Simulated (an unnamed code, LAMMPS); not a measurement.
# Liquid propylene carbonate at 300 K (117 atoms) in motion, part 3 of 3

How do the atoms of liquid propylene carbonate at 300 K (117 atoms) move, and what local order do they keep?

unnamed code; Kohn-Sham DFT, PBE+D4, PAW (set soft_2), plane waves.

The cell: 36 C, 27 O and 54 H. The network of contacts between molecules at the start is that of the classical potential that made the cell. The density was typed from a rule of thumb and may lie off the real one at this temperature. Only the Γ point is sampled, in a cell whose shortest periodic width is 11 Å.

So far, density (g/cm³): step 5 (local order late in the run) 1.20.

## 6. Single point at the last frame

The last frame is solved again with fuller output, to read the electronic structure of a thermally displaced geometry.

Input file input.yaml:

```yaml
crystal:
  lattice:
    - [10.83035, 0.0, 0.0]
    - [0.0, 10.83035, 0.0]
    - [0.0, 0.0, 10.83035]
  atoms:
    - { symbol: C, position: [0.89589, 0.53131, 0.71417] }
    - { symbol: C, position: [0.97662, 0.41482, 0.6844] }
    - { symbol: C, position: [0.91321, 0.30003, 0.63966] }
    - { symbol: O, position: [0.94337, 0.28891, 0.51103] }
    - { symbol: C, position: [0.0312, 0.37542, 0.48656] }
    - { symbol: O, position: [0.06868, 0.39322, 0.38374] }
    - { symbol: O, position: [0.05757, 0.4436, 0.58684] }
    - { symbol: H, position: [0.84519, 0.52261, 0.80091] }
    - { symbol: H, position: [0.82368, 0.54466, 0.64576] }
    - { symbol: H, position: [0.95233, 0.61302, 0.71513] }
    - { symbol: H, position: [0.03376, 0.3948, 0.76656] }
    - { symbol: H, position: [0.94359, 0.21386, 0.67735] }
    - { symbol: H, position: [0.81601, 0.29727, 0.6449] }
    - { symbol: C, position: [0.80059, 0.94486, 0.48796] }
    - { symbol: C, position: [0.74317, 0.86226, 0.58572] }
    - { symbol: C, position: [0.67208, 0.93526, 0.68503] }
    - { symbol: O, position: [0.54697, 0.90579, 0.66823] }
    - { symbol: C, position: [0.53805, 0.81024, 0.58157] }
    - { symbol: O, position: [0.44116, 0.76426, 0.55175] }
    - { symbol: O, position: [0.65327, 0.77935, 0.54377] }
    - { symbol: H, position: [0.87258, 0.00557, 0.52716] }
    - { symbol: H, position: [0.73426, 0.00259, 0.44041] }
    - { symbol: H, position: [0.8569, 0.8929, 0.41787] }
    - { symbol: H, position: [0.81791, 0.80667, 0.62662] }
    - { symbol: H, position: [0.68625, 0.90231, 0.77637] }
    - { symbol: H, position: [0.68403, 0.03482, 0.6793] }
    - { symbol: C, position: [0.81798, 0.53366, 0.29848] }
    - { symbol: C, position: [0.6924, 0.53733, 0.24016] }
    - { symbol: C, position: [0.59725, 0.63729, 0.2559] }
    - { symbol: O, position: [0.60307, 0.71323, 0.14345] }
    - { symbol: C, position: [0.66568, 0.64823, 0.05521] }
    - { symbol: O, position: [0.68374, 0.67478, 0.94977] }
    - { symbol: O, position: [0.71141, 0.54133, 0.11023] }
    - { symbol: H, position: [0.85287, 0.44007, 0.28752] }
    - { symbol: H, position: [0.80741, 0.56051, 0.39604] }
    - { symbol: H, position: [0.88664, 0.59648, 0.25678] }
    - { symbol: H, position: [0.65192, 0.44775, 0.24599] }
    - { symbol: H, position: [0.50374, 0.59899, 0.27347] }
    - { symbol: H, position: [0.6239, 0.70419, 0.32604] }
    - { symbol: C, position: [0.34412, 0.88018, 0.8302] }
    - { symbol: C, position: [0.23987, 0.88145, 0.93218] }
    - { symbol: C, position: [0.20393, 0.00628, 0.98684] }
    - { symbol: O, position: [0.09673, 0.04116, 0.91507] }
    - { symbol: C, position: [0.0596, 0.94444, 0.85036] }
    - { symbol: O, position: [0.98474, 0.94036, 0.77233] }
    - { symbol: O, position: [0.13066, 0.83775, 0.87174] }
    - { symbol: H, position: [0.35463, 0.78433, 0.79503] }
    - { symbol: H, position: [0.43082, 0.91272, 0.87718] }
    - { symbol: H, position: [0.32235, 0.94871, 0.75814] }
    - { symbol: H, position: [0.27042, 0.81831, 0.00368] }
    - { symbol: H, position: [0.16916, 0.99336, 0.08301] }
    - { symbol: H, position: [0.26461, 0.08436, 0.9732] }
    - { symbol: C, position: [0.1357, 0.74156, 0.56565] }
    - { symbol: C, position: [0.1906, 0.8003, 0.45212] }
    - { symbol: C, position: [0.235, 0.71218, 0.34951] }
    - { symbol: O, position: [0.13903, 0.72714, 0.25355] }
    - { symbol: C, position: [0.08104, 0.83853, 0.27962] }
    - { symbol: O, position: [0.02439, 0.89251, 0.20445] }
    - { symbol: O, position: [0.11114, 0.88197, 0.39071] }
    - { symbol: H, position: [0.07198, 0.80457, 0.61568] }
    - { symbol: H, position: [0.2156, 0.72882, 0.62657] }
    - { symbol: H, position: [0.09949, 0.64868, 0.54518] }
    - { symbol: H, position: [0.26848, 0.85603, 0.48907] }
    - { symbol: H, position: [0.32766, 0.74402, 0.31088] }
    - { symbol: H, position: [0.24151, 0.62039, 0.38255] }
    - { symbol: C, position: [0.71415, 0.21322, 0.24705] }
    - { symbol: C, position: [0.81075, 0.15212, 0.1648] }
    - { symbol: C, position: [0.76039, 0.05404, 0.08199] }
    - { symbol: O, position: [0.74612, 0.11707, 0.96132] }
    - { symbol: C, position: [0.80257, 0.22493, 0.96961] }
    - { symbol: O, position: [0.80046, 0.29608, 0.88462] }
    - { symbol: O, position: [0.85634, 0.23895, 0.07834] }
    - { symbol: H, position: [0.74153, 0.29196, 0.3094] }
    - { symbol: H, position: [0.68038, 0.1283, 0.29823] }
    - { symbol: H, position: [0.63913, 0.24694, 0.1881] }
    - { symbol: H, position: [0.88428, 0.10805, 0.22149] }
    - { symbol: H, position: [0.81886, 0.97107, 0.0734] }
    - { symbol: H, position: [0.66681, 0.02478, 0.10202] }
    [... 33 atom lines left out ...]
    - { symbol: H, position: [0.09532, 0.64396, 0.00799] }
    - { symbol: H, position: [0.98038, 0.53775, 0.9906] }
    - { symbol: H, position: [0.13014, 0.52259, 0.9065] }
    - { symbol: H, position: [0.10245, 0.48671, 0.18705] }
    - { symbol: H, position: [0.08424, 0.2851, 0.16137] }
    - { symbol: H, position: [0.09886, 0.28376, 0.99792] }
kpoints:
  mp_grid: { grid: [1, 1, 1] }
hamiltonian:
  xc: pbe
  dispersion: d4
scf:
  occupations: { method: gaussian, width: 0.05 }
output:
  forces: true
  stress: true
  populations: intrinsic
  dos:
    method: { smearing: { sigma: 0.1 } }
    de: 0.1
    projected: { site_lists: { C: [C], H: [H], O: [O] } }
  eigenvalues: true
  write_density: true
  write_potential: true
  volumetric_format: npy
```

Launch:

```sh
> dft run input.yaml --threads 4 --pin off --max-ram 8192MiB --backend cpu --events-out ev --progress --plain --runs-dir out
```

Numbers of over 12 decimals in the logs are rounded to 6 here.

Output:

```text
[...]
Crystal: 117 atoms, lattice volume = 1270.362 Å³
Basis set: ecut = 420 eV, 24837 PW (Γ), exchange–correlation on 150×150×150 points (8 copies of the dense FFT grid, shifted against one another)
Bands: 297, of which v1, the nominal top of the filled ones, is band 180 counted from 1 (179 counted from 0)
Symmetry: 1 space group operations
[...]
k-points: 1
[...]
SCF iter   1: F=—  HF=-25207.018529 eV  |F-HF|=—  |Δ(HF+E_count)|=         —  Δρ=5.96e-3  dr2=5.02e-1  ethr=1.77e-3  ⟨swp⟩=6.0  Hψ=1340  notcnv=0  defer=17
[...]
SCF iter  10: F=-25206.918220 eV  HF=-25206.918220 eV  |F-HF|=1.27e-9  |Δ(HF+E_count)|=   7.24e-8  Δρ=1.56e-6  dr2=2.71e-8  ethr=2.78e-11  ⟨swp⟩=18.0  Hψ=2552  notcnv=0
SCF 1 converged in 10 iterations: F = -25206.918220 eV  dr2 = 2.71e-8
[...]
WARN: The input density's exchange-correlation potential varies sharply where the density is thin. Do not read a vacuum level from v_tot or v_xc, or from such a field of the output density. On a cell that repeats whose density bears no net charge and no dipole along the vacuum's axis use v_es (v_loc + v_h of the components); [...]
SCF converged after 10 iterations
Free energy (F): -25206.918220 eV
[...]
Internal energy: -25206.918220 eV  (E = F + TS)
E sigma→0 (E₀):  -25206.918220 eV
Fermi energy:    1.514884 eV
[...]
--- Forces (eV/Å), atoms counted from 1 ---
  atom   1  C     -0.16206090    -1.28500490    -0.32853889
  atom   2  C     -0.71079438     1.21347334     1.99775082
  atom   3  C     -0.09062807    -1.07050682    -0.47537888
  atom   4  O      0.51401104     0.73175369    -0.32222587
  atom   5  C     -1.15272341    -0.05421961    -0.56059202
  atom   6  O      0.90467663     0.05811475    -0.36238533
  atom   7  O      1.08408691     0.17558853    -0.96780676
  atom   8  H      0.24823025    -0.16411144     0.25108546
  atom   9  H     -0.13530422    -0.05072817    -0.50701247
  atom  10  H      0.49715920     0.44974711     0.18307286
  atom  11  H     -0.12318562     0.00920069    -0.16114907
  atom  12  H      0.53268037    -0.56604059     0.97249603
  atom  13  H     -1.47988099     0.43988939     0.28970768
  atom  14  C      1.09287006    -0.55210902    -0.78102631
[...]
atom 116  H     -0.42682755    -0.77071507     0.80167300
  atom 117  H     -0.50311779     0.09965747    -0.43585062
  max |Σ_I F_I| component: 1.45e-4 eV/Å
--- Stress (GPa, compression-positive) ---
        1.391635       0.854112       1.155405
        0.854112       0.388922      -0.510549
        1.155405      -0.510549       3.086657
  P = ⅓ Tr σ = 1.6224 GPa (16.224 kbar)
--- Band table (eV) ---
[...]
--- intrinsic populations: 117 sites ---
  site symbol       q [e]
     0      C      4.5530
     1      C      3.9477
     2      C      4.1694
[...]
116      H      0.8085
  spilling = -0.000000 (of n_electrons = 360.000000)
```

Run time: 15 s. Hardware: 4 threads of Arm Neoverse V2, shared host; peak memory 1.4 GiB.

The program notes that the exchange-correlation potential is rough where the density is thin.

The run gave:

```yaml
free_energy: -25206.9182 eV
free_energy_per_atom: -215.4437 eV/atom
scf_cycles: 10
pressure: 1.622 GPa
r_m_s_force_component: 0.8933 eV/Å
longest_force: 3.591 eV/Å
fermi_energy: 1.515 eV
spacing_of_highest_filled_and_lowest_empty_level: 5.384 eV
```

Neighbours are counted within 1.34 Å (H-C), 1.85 Å (C-C), 1.73 Å (C-O), the cutoffs taken from the dynamics.

Length of the force by element and coordination:

```tsv
element	coordination	atoms	mean length of the force (eV/Å)	spread	least	most
C	all	36	1.81	0.750	0.372	3.39
C	3	9	2.26	0.760	0.938	3.12
C	4	27	1.66	0.683	0.372	3.39
H	all	54	0.792	0.422	0.203	1.78
O	all	27	1.71	0.852	0.341	3.59
O	1	9	1.79	0.996	0.655	3.59
O	2	18	1.67	0.768	0.341	3.07
```

Intrinsic-atomic-orbital charges by element and coordination:

```tsv
element	coordination	atoms	mean charge (e)	spread	least	most
C	all	36	0.006	0.430	-0.553	0.673
C	3	9	0.658	0.0063	0.650	0.673
C	4	27	-0.211	0.240	-0.553	0.056
H	all	54	0.190	0.0164	0.148	0.218
O	all	27	-0.387	0.0619	-0.506	-0.318
O	1	9	-0.472	0.0174	-0.506	-0.444
O	2	18	-0.345	0.0151	-0.369	-0.318
```

States in the cell by windows of 1 eV, zero at the Fermi level; the larger projections on atomic orbitals stand beside the total:

```tsv
from (eV)	to (eV)	total	C p	O p	H s	C s
-14	-13	15.9	2.8	2.6	3.3	6.6
-13	-12	12.9	3.3	4.5	1.9	2.8
-12	-11	18.2	5.7	6.4	1.3	2.6
-11	-10	4.8	1.6	1.9	0.1	0.5
-10	-9	17.3	8.4	5.7	2.1	0.2
-9	-8	33.9	12.9	11.1	5.3	1.9
-8	-7	27.7	9.6	11.7	3.3	0.5
-7	-6	42.5	19.8	13.8	6.6	0.3
-6	-5	37.2	13.5	15.1	6.8	0.3
-5	-4	22.0	9.8	7.1	4.0	0.3
-4	-3	47.8	5.8	37.1	3.9	0.2
-3	-2	5.7	1.1	3.8	0.6	0.0
-2	2	0.0	0.0	0.0	0.0	0.0
2	3	4.9	1.9	1.2	0.8	0.3
3	4	25.3	10.2	6.5	3.0	1.3
4	5	23.2	5.9	1.8	5.3	2.3
```

Between -26 and -14 eV lie 74 more states.

The levels nearest the highest filled one (over half full), pooled over k-points and spins:

```tsv
level less the highest filled one (eV)	occupation
-0.370	2
-0.338	2
-0.311	2
-0.300	2
-0.0502	2
0	2
5.38	0
5.61	0
5.75	0
5.86	0
5.90	0
5.99	0
```

Electrostatic potential energy in the ac plane at fractional y = 0.531, with atoms of C and H and O within 0.2 Å of it. With pseudopotentials it is smooth inside the atoms' cores, unlike the true potential.

Ten even steps from '_' (-40 eV) to '@' (6 eV), each cell a mean:
```
++==__..++%%@@@@@@@@@@@@@@@@@@@@@@@@@@@@@@@@@@@@@@@@@@@@##--
@@%%**----%%@@@@@@@@@@@@@@@@@@@@@@@@@@@@@@@@@@@@@@@@@@@@@@@@
@@@@%%++--%%@@@@@@@@@@@@@@@@@@@@@@@@@@@@@@@@@@@@@@@@@@@@@@@@
@@@@@@@@%%@@@@@@@@@@@@@@@@@@@@**==%%@@@@@@@@@@@@%%##%%@@@@@@
@@@@@@@@@@@@@@@@@@@@@@@@@@@@%%==..##@@@@@@@@@@@@**__==%%@@@@
@@@@@@@@@@@@@@@@@@@@@@@@@@@@@@%%##%%@@@@@@@@@@@@%%==::--**%%
@@@@@@@@@@@@@@@@@@@@@@@@@@@@@@@@@@@@@@@@@@@@@@@@%%==____::%%
@@@@@@@@@@@@@@@@@@@@@@@@@@@@@@@@@@%%%%@@@@@@@@@@**==....==%%
@@@@@@@@@@@@@@@@@@@@@@@@@@@@@@%%%%####@@@@@@@@%%----####%%@@
@@@@@@@@@@@@@@@@@@@@@@@@@@@@%%%%%%%%@@@@@@@@@@@@%%%%@@@@@@@@
@@@@@@@@@@@@@@@@@@@@@@@@@@%%%%%%%%@@@@@@@@@@@@@@@@@@@@@@@@@@
@@@@@@@@@@@@@@@@@@@@@@@@@@@@%%%%%%@@@@@@@@@@@@@@@@@@@@@@@@@@
@@@@@@@@@@@@@@@@@@@@@@@@@@@@@@%%%%@@@@@@@@@@@@@@@@@@@@@@@@@@
@@@@@@@@@@@@@@@@@@@@@@@@@@@@@@%%@@@@@@@@@@@@@@%%##%%@@@@@@@@
@@@@@@@@@@@@@@@@@@@@@@@@@@@@@@@@@@@@@@@@@@@@@@##==##@@@@@@@@
@@@@@@@@@@@@@@@@@@@@@@@@@@@@@@@@@@@@@@@@@@@@%%++::--##@@@@@@
@@@@@@@@@@@@@@@@@@@@@@@@@@@@@@@@@@@@@@%%**++**..____==%%@@@@
@@@@@@@@@@@@@@@@@@@@@@@@@@@@@@@@@@@@%%==____--==..::**%%@@@@
@@@@@@%%@@@@@@@@@@@@@@@@@@@@@@@@@@@@%%==____--####%%@@@@@@@@
@@@@%%%%%%@@@@@@@@@@@@@@@@@@@@@@@@@@@@##==--**%%@@@@@@@@@@@@
@@@@@@%%##%%%%**++##@@@@@@@@@@@@@@@@@@##::__..##@@@@@@@@@@@@
@@@@%%##**##%%++--**@@@@@@@@@@@@@@@@@@##..__..##@@@@@@@@@@@@
%%##====**%%%%%%%%@@@@@@@@@@@@@@@@@@@@@@##++**@@@@@@@@@@@@@@
++::____==%%@@@@@@@@@@@@@@@@@@@@@@@@@@@@@@@@@@@@@@@@@@@@##--
```
Columns run along a (10.8 Å; values clipped at the 3rd and 97th percentile), rows up along c (10.8 Å). Atoms in or near the plane, at fractional coordinates: C at (0.90, 0.71), H at (0.85, 0.80), H at (0.82, 0.65), C at (0.82, 0.30), C at (0.69, 0.24), O at (0.71, 0.11), H at (0.53, 0.82), C at (0.09, 0.00), H at (0.98, 0.99), H at (0.13, 0.91).

Valence density in the ac plane at fractional y = 0.531, with atoms of C and H and O within 0.2 Å of it. It is the smooth field of the valence electrons, not physical close to the nuclei.

Ten steps, logarithmic in the rise over the least value, from '0' (0.0 e/Å³) to '9' (6.2 e/Å³), each cell a mean:
```
667764100000000000001100000136
345764200000000000000000000023
124553100000001221100000011001
011221000000012454200001243210
100000000000013675210002466431
200000000000012454210002467653
210000000000011233321012467765
211000000000111235542113577664
222110000001112345642113665432
233210000001123344432001333211
233210000000123432210000110001
111100000000124442100000000000
000000000000124553100001110000
000000000000124543100013432000
000000000000012221100135653100
000000000000001111112346765210
000000000000001222345567776420
001100000000001223467777665420
012321111100001122467765443210
023442234320000011356764221100
023444467631000001258986210000
234554577641000000258996310001
456664355421000000246764200023
667764222210000000112321000136
```
Columns run along a (10.8 Å), rows up along c (10.8 Å). Atoms in or near the plane, at fractional coordinates: C at (0.90, 0.71), H at (0.85, 0.80), H at (0.82, 0.65), C at (0.82, 0.30), C at (0.69, 0.24), O at (0.71, 0.11), H at (0.53, 0.82), C at (0.09, 0.00), H at (0.98, 0.99), H at (0.13, 0.91).

Mean intrinsic-atomic-orbital charges: C +0.01, H +0.19, O -0.39 e. The largest share in the top eV of filled states is O p (76 % of the projected weight), and in the lowest eV of empty states C p (48 % of the projected weight).

The surroundings of H101, picked at random, nearest first, numbered as they follow in the input and with coordinates relative to it.

```tsv
atom	x	y	z	distance (Å)	bonds	intrinsic-atomic-orbital charge (e)	Fx	Fy	Fz (eV/Å)
H101	0.00	0.00	0.00	0.00	1	0.21	0.39	-0.37	1.40
C92	0.08	0.02	-1.06	1.06	4	-0.54	-0.28	0.14	-0.68
H100	-0.83	-0.53	-1.38	1.70	1	0.16	0.66	0.53	-0.30
H99	1.02	-0.45	-1.38	1.77	1	0.17	-0.14	-0.44	-0.04
C93	0.15	1.52	-1.37	2.05	4	0.06	-1.10	-1.69	2.72
H102	-0.56	1.98	-0.65	2.15	1	0.17	-0.33	0.27	-0.76
H52	-1.55	-1.75	1.10	2.58	1	0.20	0.71	-0.10	0.42
H104	2.21	1.42	-0.55	2.68	1	0.20	-0.98	1.12	-0.52
O110	0.45	1.36	2.34	2.74	1	-0.47	1.03	0.00	0.35
C94	1.47	2.11	-1.09	2.79	4	-0.14	2.87	0.51	0.20
O108	-1.58	0.36	2.34	2.84	2	-0.35	-0.06	-0.03	0.33
C109	-0.74	1.42	2.45	2.93	3	0.65	-2.12	0.57	-0.69
```

The column of bonds counts only the pairs H-C within 1.34 Å, C-C within 1.85 Å, C-O within 1.73 Å; other neighbours, such as metal atoms beside each other in a compound, aren't counted, and periodic images can show an atom twice.

## 7. Another setting: hamiltonian.xc = "pbesol"

PBEsol restores the gradient expansion of exchange for slowly varying densities and usually gives shorter bonds in solids than PBE. Changed here: hamiltonian.xc = "pbesol".

This step: Kohn-Sham DFT, PBEsol+D4, PAW (set soft_2), plane waves (unnamed code).

input.yaml, the sections that differ from step 6:

```yaml
hamiltonian:
  xc: pbesol
  dispersion: d4
output:
  forces: true
  stress: true
  populations: true
  dos:
    method: { smearing: { sigma: 0.1 } }
    de: 0.1
    projected: { site_lists: { C: [C], H: [H], O: [O] } }
  eigenvalues: true
# crystal, kpoints, scf: as in step 6
```

Output:

```text
[...]
Crystal: 117 atoms, lattice volume = 1270.362 Å³
Basis set: ecut = 420 eV, 24837 PW (Γ), exchange–correlation on 150×150×150 points (8 copies of the dense FFT grid, shifted against one another)
Bands: 297, of which v1, the nominal top of the filled ones, is band 180 counted from 1 (179 counted from 0)
Symmetry: 1 space group operations
[...]
k-points: 1
[...]
SCF iter   1: F=—  HF=-24861.267887 eV  |F-HF|=—  |Δ(HF+E_count)|=         —  Δρ=7.39e-3  dr2=6.23e-1  ethr=1.77e-3  ⟨swp⟩=6.0  Hψ=1347  notcnv=0  defer=17
[...]
SCF iter   9: F=—  HF=-24861.146218 eV  |F-HF|=—  |Δ(HF+E_count)|=   9.61e-7  Δρ=5.15e-6  dr2=3.03e-7  ethr=9.18e-10  ⟨swp⟩=2.0  Hψ=365  notcnv=0  defer=110
SCF iter  10: F=-24861.146218 eV  HF=-24861.146218 eV  |F-HF|=6.37e-8  |Δ(HF+E_count)|=   3.76e-7  Δρ=1.66e-6  dr2=3.60e-8  ethr=2.78e-11  ⟨swp⟩=14.0  Hψ=1884  notcnv=0
SCF 1 converged in 10 iterations: F = -24861.146218 eV  dr2 = 3.60e-8
[...]
SCF converged after 10 iterations
Free energy (F): -24861.146218 eV
[...]
Internal energy: -24861.146218 eV  (E = F + TS)
E sigma→0 (E₀):  -24861.146218 eV
Fermi energy:    1.512499 eV
[...]
Σ components = -24861.146218   (vs F -24861.146218, Δ=0.00e0)
--- Forces (eV/Å), atoms counted from 1 ---
  atom   1  C      0.04144503    -1.55385935    -0.40886657
  atom   2  C     -0.78331380     1.30920184     1.67529392
  atom   3  C      0.16874314    -0.81300285    -0.72558105
  atom   4  O      0.66358701     0.94265319    -0.10767197
[...]
atom 117  H     -0.54552129     0.05058769    -0.55652413
  max |Σ_I F_I| component: 2.23e-4 eV/Å
--- Stress (GPa, compression-positive) ---
        0.525216       0.865728       1.149679
        0.865728      -0.192255      -0.575737
        1.149678      -0.575737       2.048419
  P = ⅓ Tr σ = 0.7938 GPa (7.938 kbar)
--- Band table (eV) ---
[...]
--- Löwdin populations: 117 sites ---
  site symbol       q [e]
     0      C      4.5024
     1      C      3.9029
     2      C      4.1093
[...]
116      H      0.7888
  spilling = 0.012832 (of n_electrons = 360.000000)
```

Run time: 14 s. Hardware: 4 threads; peak memory 1.4 GiB; 54 s of CPU time.

Geometry and reference: those of the single point at the last frame.

Forces differ from those of the single point at the last frame by 144 meV/Å r.m.s., 16 % of their size; the pressure by -0.83 GPa and the gap by -0.026 eV.

## 8. Summary of results

| Item | Value |
| --- | --- |
| mean temperature, second half | 312.6 K |
| temperature swing, second half | 17.83 K |
| slope of the conserved energy against time, by least squares | -0.1594 meV/atom/ps |
| free energy per atom | -215.4437 eV/atom |
| pressure | 1.622 GPa |
| r.m.s. force component | 0.8933 eV/Å |
| gap (highest filled to lowest empty level) | 5.384 eV |
| wall time of the 4 DFT runs | 42 min |

**Reading.** Over the second half of 200 fs the temperature averages 313 K with swings of 18 K r.m.s. The conserved energy stays within 0.100 meV/atom, peak to peak. The run spans 0.20 ps, too short for its means to be equilibrium values. With the cutoffs above, 75 % of C atoms have 4, all H atoms have 1 and 67 % of O atoms have 2 bonded neighbours. Between filled and empty levels lie 5.38 eV (at Γ alone); a semilocal functional tends to put such gaps too low. In a disordered cell it changes from sample to sample and from frame to frame.

What to keep in mind: The network of contacts between molecules at the start is that of the classical potential that made the cell; DFT moved the atoms only locally, and no bond changed. The pressure of 1.6 GPa is that of one thermal frame at a volume set beforehand, without the kinetic term and with the strain of bonds inside molecules.

[Logs are printed without paths, hosts, clocks, repeated set-up lines and the standing remarks that a program may print on its own settings, such as how far it seeks lower states.]

[Hosts, paths, dates, database ids (printed as entryN), source tags and the programs' standing remarks are cut or masked in the printed files.]
